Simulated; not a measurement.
# MgBrF (1T monolayer (Janus)): the gap up the ladder of methods, part 2 of 2

Aim: the gap of MgBrF (1T monolayer (Janus)) at several levels of theory on one structure, with the time that each takes.

Density functionals, hybrids and G0W0, plane waves, PAW. Known limits of the many-body steps: not at the basis limit; coarse mesh for a sheet; no spin-orbit coupling.

So far. Step 4 (HSE06 on the 6×6×1 mesh): The gap stands +1.25 eV against LDA. Step 5 (PBE0 on the 6×6×1 mesh): The gap stands +1.96 eV against LDA.

In doubt: masses and optical values from hybrid runs of this build are listed as unsure (step 7), which bears on the screening that GW takes from such a start.

**6. G0W0@LDA, 6×6×1 mesh, 375 empty bands, screening to 70 eV**

G0W0 replaces the xc potential by the self-energy, built once from these orbitals. Only a window of levels is corrected, while the sums run over the empty bands that the input names.

This step: G0W0 on LDA, plane waves, PAW.

Contents of input.yaml:

```yaml
crystal:
  lattice:
    - [3.4137877791, 0.0, 0.0]
    - [-1.7068938896, 2.9564269398, 0.0]
    - [0.0, 0.0, 28.0]
  atoms:
    - { symbol: Mg, position: [0.0, 0.0, 0.5146408325] }
    - { symbol: F, position: [0.3333333333, 0.6666666667, 0.5432973803] }
    - { symbol: Br, position: [0.6666666667, 0.3333333333, 0.4567026197] }
  periodic: [true, true, false]
kpoints:
  mp_grid: { grid: [6, 6, 1] }
hamiltonian:
  xc: lda
scf:
  occupations: { method: fixed }
  convergence: { dr2_threshold: 1.0e-10 }
gw:
  n_empty_bands: 375
  ecut_chi: 70.0
  qp_bands: [v2, c2]
  qp_kpoints: band_edges
  screening: { model: contour_deformation }
```

The run is started by

```
$ dft run input.yaml --threads 4 --pin off --max-ram 13824MiB --backend cpu --events-out ev --progress --plain --runs-dir out
```

Numbers of over 12 decimals in the logs are rounded to 6 here.

The program printed:

```text
[...]
Crystal: 3 atoms, lattice volume = 282.593 Å³
Basis set: ecut = 420 eV, 5517 PW (Γ)
Bands: 16, of which v1, the nominal top of the filled ones, is band 12 counted from 1 (11 counted from 0)
Symmetry: 6 space group operations
[...]
k-points: 7 of 36 (time reversal used)
[...]
1    14     -0.2905    -0.9618    -0.7011    -2.0124  0.9551     0.0591     0.0590  root
[...]
5    11     -7.7477   -20.2565     2.1693   -16.3874  0.8148    -9.4916    -9.4475  root
     5    12     -7.5464   -19.8325     2.1770   -16.0153  0.8111    -9.2325    -9.1866  root
     5    13     -0.1599    -6.5765    -2.8527   -11.4080  0.8605     1.8753     1.8188  root
     5    14      0.9674    -5.4030    -2.8176   -10.0016  0.8610     2.7884     2.7485  root
[key lines of the parts left out:]
SCF converged after 10 iterations
Free energy (F): -5393.262800 eV
Fermi energy:    -5.732340 eV
```

It took 2.2 min on 4 threads of Arm Neoverse V1, shared host; peak memory 3.1 GiB.

This step gave:

```
bands summed                                 : 387
plane waves in the screening matrix          : 381
G0W0 gap on the mesh                         : 5.604 eV
k of the valence top                         : 0, 0, 0
k of the conduction bottom                   : 0, 0, 0
starting gap on the mesh                     : 2.515 eV
least direct G0W0 gap on the computed points : 5.604 eV
```

The gap on the mesh goes from 2.51 eV to 5.60 eV, a correction of +3.09 eV. Between the two edge states, bare exchange in place of the xc potential would open the gap by 7.24 eV, and correlation takes back 4.15 eV.

**7. G0W0@HSE06, 6×6×1 mesh, 174 empty bands, screening to 42 eV**

One-shot GW remembers its start. Another functional's orbitals and levels show by how much. Bands and cutoff are not those of the step before, so part of the change comes from them.

This step: G0W0 on HSE06, plane waves, PAW.

input.yaml, as its differences from that of step 6:

```diff
@@ -13,9 +13,8 @@
 hamiltonian:
-  xc: lda
+  xc: hse06
 scf:
   occupations: { method: fixed }
-  convergence: { dr2_threshold: 1.0e-10 }
 gw:
-  n_empty_bands: 375
-  ecut_chi: 70.0
+  n_empty_bands: 174
+  ecut_chi: 42.0
   qp_bands: [v2, c2]
```

The program printed:

```text
[...]
Crystal: 3 atoms, lattice volume = 282.593 Å³
Basis set: ecut = 420 eV, 5517 PW (Γ)
Bands: 16, of which v1, the nominal top of the filled ones, is band 12 counted from 1 (11 counted from 0)
Symmetry: 6 space group operations
[...]
k-points: 7 of 36 (time reversal used)
[...]
SCF iter   1: F=—  HF=-5519.347095 eV  |F-HF|=—  |Δ(HF+E_count)|=         —  Δρ=1.19e-3  dr2=1.79e-2  ethr=1.77e-3  ⟨swp⟩=14.0  Hψ=716  notcnv=0
[...]
1    13     -1.8435    -4.0834    -1.7551    -7.0539  0.9173    -0.6211    -0.6281  root
     1    14     -0.2660    -0.7242    -0.4689    -1.4024  0.9742    -0.0567    -0.0567  root
[...]
5    11     -8.3600   -20.1127     1.9516   -16.9581  0.8546    -9.5740    -9.5630  root
     5    12     -8.1427   -19.7778     2.0124   -16.6500  0.8493    -9.2683    -9.2582  root
     5    13      0.7822    -5.0729    -2.0931    -8.6189  0.9025     2.2478     2.2351  root
     5    14      1.8236    -4.4393    -2.0826    -7.8241  0.9013     3.1356     3.1258  root
[key lines of the parts left out:]
Free energy (F): -5521.496071 eV
Fermi energy:    -6.216021 eV
```

Wall time 2.8 min (4 threads); peak memory 3.1 GiB.

This step gave:

```yaml
bands_summed: 186
plane_waves_in_the_screening_matrix: 167
g0w0_gap_on_the_mesh: 5.883 eV
k_of_the_valence_top: 0, 0, 0
k_of_the_conduction_bottom: 0, 0, 0
starting_gap_on_the_mesh: 3.766 eV
least_direct_g0w0_gap_on_the_computed_points: 5.883 eV
```

Against the run with 6×6×1 mesh, 375 empty bands, screening to 70 eV on LDA, the gap moves by +0.28 eV, while the start moved by +1.25 eV.

**8. Gap and cost by level**

Times are wall times on 4 threads of Arm Neoverse V1, shared host, good to a factor of about two. G0W0 rows are gaps on the mesh, lowered by the amount that the mesh misses the start's edges, a rough step that assumes the same correction there, and left as they are where G0W0 moved an edge. Each GW time includes its own self-consistent start, and the row with a band path holds that path's cost.

```csv
level,mesh,"empty bands, cutoff",gap (eV),least direct gap (eV),time
LDA,6×6×1,-,2.51,2.51,3 s
LDA+SOC,9×9×1,-,2.32,2.32,21 s
HSE06,6×6×1,-,3.77,3.77,50 s
PBE0,6×6×1,-,4.48,4.48,54 s
G0W0@LDA,6×6×1,"375, 70 eV",5.60,-,2.2 min
G0W0@HSE06,6×6×1,"174, 42 eV",5.88,-,2.8 min
```

**9. Summary of results**

```yaml
lda: 2.51 eV
lda_soc: 2.32 eV
hse06: 3.77 eV
pbe0: 4.48 eV
g0w0_lda: 5.60 eV (387 bands)
g0w0_hse06: 5.88 eV (186 bands)
how_g0w0_is_read: gap on the mesh, lowered by the amount that the mesh misses the start's edges, a rough step that assumes the same correction there
known_limits: not at the basis limit; coarse mesh for a sheet; no spin-orbit coupling
```

**Reading.** No functional comes within 0.25 eV of G0W0@LDA. Of the functionals, PBE0 lies nearest G0W0@LDA (−1.12 eV), at 0.41 times its time. The G0W0 values span 0.28 eV over their starting points, which themselves span 1.25 eV; the highest and lowest are at different counts of bands, so the spread is not like for like. PBE0 lies 0.71 eV above HSE06, from the long-range exchange that HSE06 screens away. Spin-orbit coupling changes the LDA gap by −0.19 eV; only rows marked SOC hold it. The G0W0 rows differ in bands and cutoff, so their differences hold a basis part of either sign. Bands and cutoff are finite, so the gap is not at the basis limit. The miss can reach some tenths of an eV and take either sign; the mesh is an error of its own. The mesh in the plane is coarse for a sheet; gap and any exciton binding can still move on denser ones.

[Paths, hosts, dates, memory and timing lines, banners, echoed tables and standing remarks are left out of the program output.]

[Logs are printed without paths, hosts, clocks, repeated set-up lines and the standing remarks that a program may print on its own settings, such as how far it seeks lower states.]

[Runs of the session that timed out or met a known fault of the program may be left out.]

[Cells called generated may have been cut or substituted from an entry of the Crystallography Open Database or the Materials Project.]

[Hosts, paths, dates, database ids (printed as entryN), source tags and the programs' standing remarks are cut or masked in the printed files.]
